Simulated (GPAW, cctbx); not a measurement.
# How far are the atoms of Cd4TeSe3 from free atoms?

Question: by how much does bonding change the structure factors of Cd4TeSe3?

The cell is our own: ordered zincblende alloy in the eight-atom cube, 1 of 4 Se sites given to Te. All numbers below are calculated.

**1. Find the equilibrium geometry**

The density hangs on the geometry, so cell and atoms are relaxed first, with the symmetry held. The cutoff is set higher than for the density because stress converges slowly with plane waves.

Settings: GPAW 26.7.0, PBE, 650 eV, 3×3×3 k-points, Fermi–Dirac width 0.02 eV, BFGS to 0.02 eV/Å.

```text
cell
1.0
     6.315000000    0.000000000    0.000000000
     0.000000000    6.315000000    0.000000000
     0.000000000    0.000000000    6.315000000
Te Cd Se
1 4 3
Direct
0.000000000 0.000000000 0.000000000
0.250000000 0.250000000 0.250000000
0.250000000 0.750000000 0.750000000
0.750000000 0.250000000 0.750000000
0.750000000 0.750000000 0.250000000
0.000000000 0.500000000 0.500000000
0.500000000 0.000000000 0.500000000
0.500000000 0.500000000 0.000000000
```

```console
$ OMP_NUM_THREADS=1 mpirun -n 4 gpaw python run.py > gpaw.log
```

```text
BFGS:    0      -21.933560        0.685354
BFGS:    1      -21.958877        0.601140
BFGS:    2      -22.050864        0.069557
BFGS:    3      -22.052030        0.066153
BFGS:    4      -22.052270        0.062494
BFGS:    5      -22.053081        0.040999
BFGS:    6      -22.053691        0.032124
BFGS:    7      -22.054126        0.011583
cell  6.2909 6.2909 6.2909  90.00 90.00 90.00
volume 248.963 A^3, largest force 0.007 eV/A, largest stress 0.00 GPa
```

After 7 steps the volume has changed by -1.1 % and the energy by -0.121 eV; the largest stress left is 0.00 GPa. It took 1.7 min on 4 cores of Arm Neoverse V1 (shared host), peak memory 1.4 GiB.

Relaxed structure: P-43m (no. 215), a = 6.2909 Å, b = 6.2909 Å, c = 6.2909 Å, α = 90.00°, β = 90.00°, γ = 90.00°.

```
atom  mult.       x       y       z
 Te1      1       0       0       0
 Cd1      4  0.2582  0.2582  0.2582
 Se1      3       0     1/2     1/2
```

**2. The all-electron density**

X-rays see the whole electron density, so the PAW density is rebuilt with its core regions. Subtracting spherical free atoms from the same code cancels the cores and leaves the deformation density Δρ, the part due to bonding.

Settings: PBE, 600 eV, 4×4×4 k-points, Fermi–Dirac width 0.02 eV; primitive cell of 8 atoms.

```console
$ OMP_NUM_THREADS=1 mpirun -n 4 gpaw python run.py > gpaw.log
```

```text
|iter:   1|       0s |  -23.386737 | -0.52 |       |
|iter:   2|       2s |  -23.104811 | -2.15 | -1.17 |
|iter:   3|       4s |  -22.119496 | -1.35 | -1.23 |
...
|iter:   7|      13s |  -22.075855c| -5.76 | -3.37 |
|iter:   8|      15s |  -22.075862c| -6.64 | -3.75 |
|iter:   9|      17s |  -22.075862c| -7.72c| -4.58c|
```

```text
grid (72, 72, 72)  electrons 346.000  moved by bonding 1.719 e
deformation density beyond 0.5 A of the nuclei: max 0.098, min -0.071 e/A^3
atom        x       y       z   Voronoi charge  moment
Te1    0.0000  0.0000  0.0000     -0.220       0.00
Cd2    0.2582  0.2582  0.2582      0.292       0.00
Cd3    0.2582  0.7418  0.7418      0.292       0.00
Cd4    0.7418  0.2582  0.7418      0.292       0.00
Cd5    0.7418  0.7418  0.2582      0.292       0.00
Se6    0.0000  0.5000  0.5000     -0.317       0.00
Se7    0.5000  0.0000  0.5000     -0.317       0.00
Se8    0.5000  0.5000  0.0000     -0.317       0.00
mean inner potential of superposed free atoms 13.151 V
total magnetic moment 0.000 muB
```

Deformation density in a plane through the shortest contact of the Cd atom at the origin, in 0.01 e/Å³ (clipped at ±99); x from -1.6 to 4.3 Å, y from 2.4 down to -2.4 Å:

```text
  2   .   .  -2  -1   0   0   0   0   0   0   0   0   0   0   0
  2  -1   0   3   2   1   0   0   0   0   0   0   0   0   0   0
  2   4   7   8   4   1   0   0   0   0   0   0   0   0   0   0
  2   4   6   4   1  -1  -2  -1   0   0   0   1   2   1   1   0
  0   0  -1  -6  -6  -7  -4   0   2   1  -1  -1   2   2   1   0
 -1  -2  -6   3   .   2  -7   1   6   4  -2   .  -1   0   1   0
 -1  -3  -4   .   .   .  -6   2   8   5   .   .   .  -2   0   0
 -1  -2  -6   1   .   1  -6   1   6   4  -1   .  -1   1   1   0
 -1  -1  -3  -6  -5  -5  -3   0   3   3   2   5   7   5   2   0
  0   0  -1  -2  -2  -2  -2   0   1   2   3   6   7   4   0  -1
  0   0   0  -1  -1  -1  -1  -1   0   0   1   1  -1  -6  -6  -4
  0   0   0   0   0  -1  -1   0   0  -1  -1  -3  -5   6   1  -6
  0   0   0   0   0   0   0   0  -1  -1  -2  -5   1   .   .   0
```

Atoms in or within 0.15 Å of the plane: Cd (0.0, 0.0), Se (2.7, 0.0) Å. Dots mark points within about 0.45 Å of a nucleus; large values next to them are atomic features.

Se gains most (-0.32 e) and Cd loses most (+0.29 e), as electronegativity suggests. Such charges fall far short of formal ones, since overlapping free atoms already put density on their neighbours. Along the shortest contact from the Cd atom at the map's origin, Cd–Se at 2.70 Å, Δρ is +0.06 e/Å³ at the midpoint; the highest value on the line, +0.12, lies at the edge of the range, 0.5 Å from Cd, and is an atomic rather than a bond feature: a modest build-up. At the midpoints of other shortest contacts it is +0.06 (Te–Cd, 2.81 Å) e/Å³. Point values carry grid noise of about 0.01 e/Å³. The run needed 9 iterations, 27 s.

**3. From the density to structure factors**

The Fourier components of Δρ, added to those of the free atoms, give the static X-ray structure factors; the Mott–Bethe relation turns them into the Fourier components V of the potential that fast electrons feel.

```text
static structure factors of the conventional cell: F in electrons, V (Mott-Bethe) in volts
   h  k  l      d  |F| table  |F| free   |F| DFT   change   |V| free  |V| DFT  change %
   0  1  0  6.2909     7.643     7.658     7.691    0.033     0.305    0.281     -7.9
   0  1  1  4.4483    16.931    16.957    16.890   -0.068     0.567    0.591      4.3
   1  1  1  3.6321   216.963   217.045   217.211    0.166     6.925    6.877     -0.7
   0  2  0  3.1454    34.142    34.033    33.349   -0.684     0.536    0.660     23.2
   0  2  1  2.8134    23.394    23.397    23.317   -0.080     0.652    0.664      1.8
   1  2  1  2.5682    21.620    21.613    21.532   -0.081     0.581    0.591      1.7
   0  2  2  2.2242   266.244   266.075   265.870   -0.205     7.093    7.111      0.3
   1  2  2  2.0970     6.608     6.638     6.647    0.009     0.145    0.145     -0.5
   0  3  0  2.0970    36.584    36.567    36.558   -0.010     0.898    0.899      0.1
   0  3  1  1.9894    12.528    12.554    12.540   -0.014     0.285    0.286      0.4
   1  3  1  1.8968   178.146   177.953   177.688   -0.264     4.375    4.393      0.4
   2  2  2  1.8160    26.438    26.270    26.678    0.407     0.526    0.503     -4.4
   0  3  2  1.7448     7.860     7.794     7.802    0.007     0.208    0.208     -0.2
   1  3  2  1.6813    19.440    19.450    19.493    0.043     0.426    0.424     -0.5
```

The largest X-ray change is -0.68 e on 020, 2.0 % of |F|. For electrons V goes as (Z − F)/g², so a change of F counts against Z − F, which is small at low angle and wherever the atoms' terms cancel: |V| of 020 moves by +23.2 % (0.54 to 0.66 V) against -2.0 % in |F|. The last three rows still change by up to 0.41 e; the table stops while the angles are still low. The tabulated Hartree–Fock atoms differ from the free DFT atoms by up to 0.19 e, so the choice of reference atom matters too.

**4. Answer**

Bonding moves 1.72 e in the primitive cell of Cd4TeSe3 and changes the structure factors of the conventional cell in the table above by at most 0.68 e (020, 2.0 %). The shortest bond, Cd–Se, has Δρ = +0.06 e/Å³ at its midpoint. Limits: static density, frozen cores, no spin–orbit coupling.

[Outputs are excerpts: Python notices, other lines and further rows are left out; steps that failed or that the build refused (PBEsol, TPSS) are not shown.]

[Logs are printed without paths, hosts, clocks, repeated set-up lines and the standing remarks that a program may print on its own settings, such as how far it seeks lower states.]
